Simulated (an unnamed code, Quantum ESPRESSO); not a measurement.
# AgB (Pm-3m): faulty phonon inputs

What do faulty inputs do to a phonon run on AgB (Pm-3m)?

Main program and level: Quantum ESPRESSO 7.5; DFT LDA, scalar-relativistic, plane waves, PseudoDojo norm-conserving pseudopotentials.

The structure was built from a prototype and need not be the compound's stable phase.

**1. The starting structure**

Symmetry: Pm-3m, No. 221, cubic system. The conventional cell has a = 2.832 Å, b = 2.832 Å, c = 2.832 Å, α = 90.00°, β = 90.00°, γ = 90.00°. Nearest to B lie 8 Ag at 2.45 Å. Nearest to Ag lie 8 B at 2.45 Å. Farther neighbours are not listed.

**2. Self-consistent run for the response**

Perturbation theory inherits every error of the wavefunctions, so the threshold is set near the limit of the arithmetic. Occupations are smeared.

File scf.in:

```
&CONTROL
  calculation = 'scf'
  prefix      = 'x'
  outdir      = './tmp'
  pseudo_dir  = './pseudo'
  tprnfor     = .true.
  tstress     = .true.
/
&SYSTEM
  ibrav       = 0
  nat         = 2
  ntyp        = 2
  ecutwfc     = 86.0
  occupations = 'smearing'
  smearing    = 'mv'
  degauss     = 0.02
/
&ELECTRONS
  conv_thr         = 1.0d-12
  mixing_beta      = 0.7
  electron_maxstep = 100
/
ATOMIC_SPECIES
 B      10.8100  B.upf
 Ag    107.8682  Ag.upf
CELL_PARAMETERS angstrom
     2.832250810    0.000000000    0.000000000
     0.000000000    2.832250810    0.000000000
     0.000000000    0.000000000    2.832250810
ATOMIC_POSITIONS crystal
 B      0.500000000   0.500000000   0.500000000
 Ag     0.000000000   0.000000000   0.000000000
K_POINTS automatic
 12 12 12 0 0 0
```

Launch:

```bash
$ OMP_NUM_THREADS=1 mpirun -n 4 pw.x -nk 4 -in scf.in > scf.out
```

The program printed:

```text
[banners, grids, parts of the stress and lines that vanish by symmetry left out]
Program PWSCF v.7.5
     Message from routine setup:
     using ibrav=0 with symmetry is DISCOURAGED, use correct ibrav instead
[...]
kinetic-energy cutoff     =      86.0000  Ry
     charge density cutoff     =     344.0000  Ry
     scf convergence threshold =      1.0E-12
[...]
Exchange-correlation= SLA  PW   NOGX NOGC
                           (   1   4   0   0   0   0   0)
[...]
48 Sym. Ops., with inversion, found
[...]
number of k points=    84  Marzari-Vanderbilt smearing, width (Ry)=  0.0200
[...]
End of self-consistent calculation
[...]
the Fermi energy is    17.3966 ev
!    total energy              =    -315.69151388 Ry
[...]
convergence has been achieved in  11 iterations
[...]
atom    1 type  1   force =     0.00000000    0.00000000    0.00000000
     atom    2 type  2   force =     0.00000000    0.00000000    0.00000000
     Total force =     0.000000     Total SCF correction =     0.000000
[...]
total   stress  (Ry/bohr**3)                   (kbar)     P=        3.96
[...]
XML data file, charge density, pseudopotentials, collected wavefunctions

   JOB DONE.
```

Run time: 8.9 s. Hardware: 4 MPI ranks of Intel Xeon Platinum 8488C (Sapphire Rapids), shared host; 35 s of CPU time.

Numbers from this step:

```
volume per atom   : 11.36 Å³
pressure          : 0.3960 GPa
gap on the k-mesh : 0 eV
```

The cell stands at 0.40 GPa, so the frequencies below are those of a cell under stress.

**3. Linear response at Γ**

At q = 0 one unit cell holds all displacements; symmetry groups them into irreducible representations that are solved one by one. With smeared occupations no response to a homogeneous field can be asked.

File ph.in:

```
phonons
&INPUTPH
  prefix       = 'x'
  outdir       = './tmp'
  fildyn       = 'g.dyn'
  tr2_ph       = 1.0d-18
  alpha_mix(1) = 0.4
  nmix_ph      = 8
/
0.000000000 0.000000000 0.000000000
```

Launch:

```bash
$ OMP_NUM_THREADS=1 mpirun -n 4 ph.x -nk 4 -in ph.in > ph.out
```

The program printed:

```text
[banners, grids, parts of the stress and lines that vanish by symmetry left out]
[banner, memory and clock lines left out]
Program PHONON v.7.5

     ./tmp/x.save/

     IMPORTANT: XC functional enforced from input :
     Exchange-correlation= PW
                           (   1   4   0   0   0   0   0)
     Any further DFT definition will be discarded
     Please, verify this is what you really want

     G-vector sticks info

     Reading collected, re-writing distributed wavefunctions in ./tmp/

     Number and degeneracy of irreps per q-point
       N         xq(1)         xq(2)         xq(3)   N irreps
       1   0.000000000   0.000000000   0.000000000       2
        3   3

     Calculation of q =    0.0000000   0.0000000   0.0000000

     phonons

     bravais-lattice index     =            0
     lattice parameter (alat)  =       5.3522  a.u.
     unit-cell volume          =     153.3175 (a.u.)^3
     number of atoms/cell      =            2
     number of atomic types    =            2
     kinetic-energy cut-off    =      86.0000  Ry
     charge density cut-off    =     344.0000  Ry
     convergence threshold     =      1.0E-18
     beta                      =       0.4000
     number of iterations used =            8
     Exchange-correlation= PW
                           (   1   4   0   0   0   0   0)

     celldm(1)=    5.35218  celldm(2)=    0.00000  celldm(3)=    0.00000
     celldm(4)=    0.00000  celldm(5)=    0.00000  celldm(6)=    0.00000

     crystal axes: (cart. coord. in units of alat)
               a(1) = (  1.0000  0.0000  0.0000 )
               a(2) = (  0.0000  1.0000  0.0000 )
               a(3) = (  0.0000  0.0000  1.0000 )

     reciprocal axes: (cart. coord. in units 2 pi/alat)
               b(1) = (  1.0000  0.0000  0.0000 )
               b(2) = (  0.0000  1.0000  0.0000 )
               b(3) = (  0.0000  0.0000  1.0000 )

     Atoms inside the unit cell:

     Cartesian axes

     site n.  atom      mass           positions (alat units)
        1  B      10.8100   tau(    1) = (    0.50000    0.50000    0.50000  )
        2  Ag    107.8682   tau(    2) = (    0.00000    0.00000    0.00000  )

     Computing dynamical matrix for
                    q = (   0.0000000   0.0000000   0.0000000 )

     49 Sym.Ops. (with q -> -q+G )

     G cutoff =  249.6088  (  16519 G-vectors)     FFT grid: ( 32, 32, 32)

     number of k points=    84  Marzari-Vanderbilt smearing, width (Ry)=  0.0200
                       cart. coord. in units 2pi/alat
        k(    1) = (   0.0000000   0.0000000   0.0000000), wk =   0.0011574
        k(    2) = (   0.0000000   0.0000000   0.0833333), wk =   0.0069444
        k(    3) = (   0.0000000   0.0000000   0.1666667), wk =   0.0069444
        [... further k-points left out ...]

     PseudoPot. # 1 for B  read from file:
     ./pseudo/B.upf
     Pseudo is Norm-conserving + core correction, Zval =  3.0
     Using radial grid of 1498 points,  4 beta functions with:
                l(1) =   0
                l(2) =   0
                l(3) =   1
                l(4) =   1

     PseudoPot. # 2 for Ag read from file:
     ./pseudo/Ag.upf
     Pseudo is Norm-conserving + core correction, Zval = 19.0
     Using radial grid of 1484 points,  6 beta functions with:
                l(1) =   0
                l(2) =   0
                l(3) =   1
                l(4) =   1
                l(5) =   2
                l(6) =   2

     Mode symmetry, O_h (m-3m)  point group:

     Atomic displacements:
     There are    2 irreducible representations

     Representation     1      3 modes -  To be done

     Representation     2      3 modes -  To be done

     Alpha used in Ewald sum =   2.8000

     Representation #   1 modes #   1   2   3

     Self-consistent Calculation
      thresh= 1.000E-02 alpha_mix =  0.400 |ddv_scf|^2 =  2.239E-05
      thresh= 4.732E-04 alpha_mix =  0.400 |ddv_scf|^2 =  1.271E-06
      thresh= 1.127E-04 alpha_mix =  0.400 |ddv_scf|^2 =  2.375E-08
      thresh= 1.541E-05 alpha_mix =  0.400 |ddv_scf|^2 =  5.179E-10
      thresh= 2.276E-06 alpha_mix =  0.400 |ddv_scf|^2 =  1.536E-11
      thresh= 3.919E-07 alpha_mix =  0.400 |ddv_scf|^2 =  8.124E-13
      thresh= 9.013E-08 alpha_mix =  0.400 |ddv_scf|^2 =  9.392E-15
      thresh= 9.691E-09 alpha_mix =  0.400 |ddv_scf|^2 =  2.280E-16
      thresh= 1.510E-09 alpha_mix =  0.400 |ddv_scf|^2 =  3.505E-18
      thresh= 1.872E-10 alpha_mix =  0.400 |ddv_scf|^2 =  4.775E-21

     End of self-consistent calculation

     Convergence has been achieved

     Representation #   2 modes #   4   5   6

     Self-consistent Calculation
      thresh= 1.000E-02 alpha_mix =  0.400 |ddv_scf|^2 =  7.626E-08
      thresh= 2.761E-05 alpha_mix =  0.400 |ddv_scf|^2 =  5.944E-09
      thresh= 7.709E-06 alpha_mix =  0.400 |ddv_scf|^2 =  1.783E-10
      thresh= 1.335E-06 alpha_mix =  0.400 |ddv_scf|^2 =  5.149E-12
      thresh= 2.269E-07 alpha_mix =  0.400 |ddv_scf|^2 =  9.839E-14
      thresh= 3.137E-08 alpha_mix =  0.400 |ddv_scf|^2 =  9.361E-15
      thresh= 9.675E-09 alpha_mix =  0.400 |ddv_scf|^2 =  4.665E-17
      thresh= 6.830E-10 alpha_mix =  0.400 |ddv_scf|^2 =  1.352E-18
      thresh= 1.163E-10 alpha_mix =  0.400 |ddv_scf|^2 =  9.138E-20

     End of self-consistent calculation

     Convergence has been achieved

     Number of q in the star =    1
     List of q in the star:
          1   0.000000000   0.000000000   0.000000000

     Diagonalizing the dynamical matrix

     q = (    0.000000000   0.000000000   0.000000000 )

 **************************************************************************
     freq (    1) =       0.050030 [THz] =       1.668812 [cm-1]
     freq (    2) =       0.050030 [THz] =       1.668812 [cm-1]
     freq (    3) =       0.050030 [THz] =       1.668812 [cm-1]
     freq (    4) =       5.357002 [THz] =     178.690369 [cm-1]
     freq (    5) =       5.357002 [THz] =     178.690369 [cm-1]
     freq (    6) =       5.357002 [THz] =     178.690369 [cm-1]
 **************************************************************************

     Mode symmetry, O_h (m-3m)  point group:

     freq (   1-   3) =          1.7  [cm-1]   --> T_1u G_15  G_4- I
     freq (   4-   6) =        178.7  [cm-1]   --> T_1u G_15  G_4- I
```

It took 84 s on 4 MPI ranks.

Numbers from this step:

| Quantity | Value |
| --- | --- |
| largest acoustic frequency at the zone centre before the sum rule | 1.67 cm⁻¹ |
| highest optical zone-centre mode (no LO-TO term) | 178.7 cm⁻¹ |
| lowest optical zone-centre mode | 178.7 cm⁻¹ |

The acoustic modes at Γ come out as far as 1.7 cm⁻¹ from zero, where they should vanish, a small numerical error.

**4. Ground state: an atom off its rest**

A fault is put into the input on purpose.

scf.in, as its differences from that of step 2:

```diff
@@ -18,5 +18,5 @@
 &ELECTRONS
-  conv_thr         = 1.0d-12
+  conv_thr         = 1.0d-10
   mixing_beta      = 0.7
-  electron_maxstep = 100
+  electron_maxstep = 60
 /
@@ -30,3 +30,3 @@
 ATOMIC_POSITIONS crystal
- B      0.500000000   0.500000000   0.500000000
+ B      0.552961411   0.517653804   0.500000000
  Ag     0.000000000   0.000000000   0.000000000
```

Launch:

```bash
$ OMP_NUM_THREADS=1 mpirun -n 4 pw.x -nk 4 -in scf.in > scf.out
```

The program printed:

```text
[banners, grids, parts of the stress and lines that vanish by symmetry left out]
[banner, memory and clock lines left out]
Program PWSCF v.7.5

[...]
kinetic-energy cutoff     =      86.0000  Ry
     charge density cutoff     =     344.0000  Ry
     scf convergence threshold =      1.0E-10
[...]
Exchange-correlation= SLA  PW   NOGX NOGC
                           (   1   4   0   0   0   0   0)
[...]
2 Sym. Ops. (no inversion) found
[...]
number of k points=   518  Marzari-Vanderbilt smearing, width (Ry)=  0.0200
[...]
End of self-consistent calculation
[...]
the Fermi energy is    17.4089 ev
!    total energy              =    -315.69039287 Ry
[...]
convergence has been achieved in  10 iterations
[...]
atom    1 type  1   force =    -0.00724132   -0.00322622    0.00000000
     atom    2 type  2   force =     0.00724132    0.00322622    0.00000000
     Total force =     0.011211     Total SCF correction =     0.000009
[...]
total   stress  (Ry/bohr**3)                   (kbar)     P=       15.64
[...]
XML data file, charge density, pseudopotentials, collected wavefunctions
```

It took 37 s on 4 MPI ranks; 2.4 min of CPU time.

The program raised no error, yet the settings are not those of a careful run.

The fault: an atom off its rest; the pressure is 1.564 GPa against 0.3960 GPa in the sound run.

Away from a minimum forces act and symmetry drops; the atoms have to be relaxed first.

**5. Zone-centre response: an atom off its rest**

The response is run on the faulty ground state of the step before.

It starts from a fresh copy of the ground state of step 4.

File ph.in:

```
phonons
&INPUTPH
  prefix       = 'x'
  outdir       = './tmp'
  fildyn       = 'b.dyn'
  tr2_ph       = 1.0d-18
  alpha_mix(1) = 0.4
  nmix_ph      = 8
  niter_ph     = 50
/
0.000000000 0.000000000 0.000000000
```

Launch:

```bash
$ OMP_NUM_THREADS=1 mpirun -n 4 ph.x -nk 4 -in ph.in > ph.out
```

The program printed:

```text
[banners, grids, parts of the stress and lines that vanish by symmetry left out]
[banner, memory and clock lines left out]
Program PHONON v.7.5

[...]
Exchange-correlation= PW
                           (   1   4   0   0   0   0   0)
[...]
kinetic-energy cut-off    =      86.0000  Ry
     charge density cut-off    =     344.0000  Ry
     convergence threshold     =      1.0E-18
[...]
Exchange-correlation= PW
                           (   1   4   0   0   0   0   0)
[...]
q = (   0.0000000   0.0000000   0.0000000 )
      3 Sym.Ops. (with q -> -q+G )
     G cutoff =  249.6088  (  16519 G-vectors)     FFT grid: ( 32, 32, 32)
     number of k points=   518  Marzari-Vanderbilt smearing, width (Ry)=  0.0200
[...]
Mode symmetry, C_s (m)     point group:
[...]
Representation #   1 mode #   1
[...]
End of self-consistent calculation
     Convergence has been achieved
     Representation #   2 mode #   2
[...]
End of self-consistent calculation
     Convergence has been achieved
     Representation #   3 mode #   3
[...]
Pert. #  1: Fermi energy shift (Ry) =     4.0394E-03    -8.2718E-25

      thresh= 2.415E-05 alpha_mix =  0.400 |ddv_scf|^2 =  2.082E-09
```

Wall time 4 min (4 MPI ranks).

The run was cut off at its time limit.

The fault: an atom off its rest.

Away from a minimum forces act and symmetry drops; the atoms have to be relaxed first.

**6. Results**

| Property | Result |
| --- | --- |
| An atom off its rest (pw.x) | ran to the end; the pressure is 1.564 GPa against 0.3960 GPa in the sound run |
| An atom off its rest (ph.x) | cut off at the time limit |

**Reading.** With an atom off its rest the run met its time limit without a result.

[Host names and launcher messages were left out of these logs when they were recorded.]

[Logs are printed without paths, hosts, clocks, repeated set-up lines and the standing remarks that a program may print on its own settings, such as how far it seeks lower states.]

[Hosts, paths, dates, database ids (printed as entryN), source tags and the programs' standing remarks are cut or masked in the printed files.]
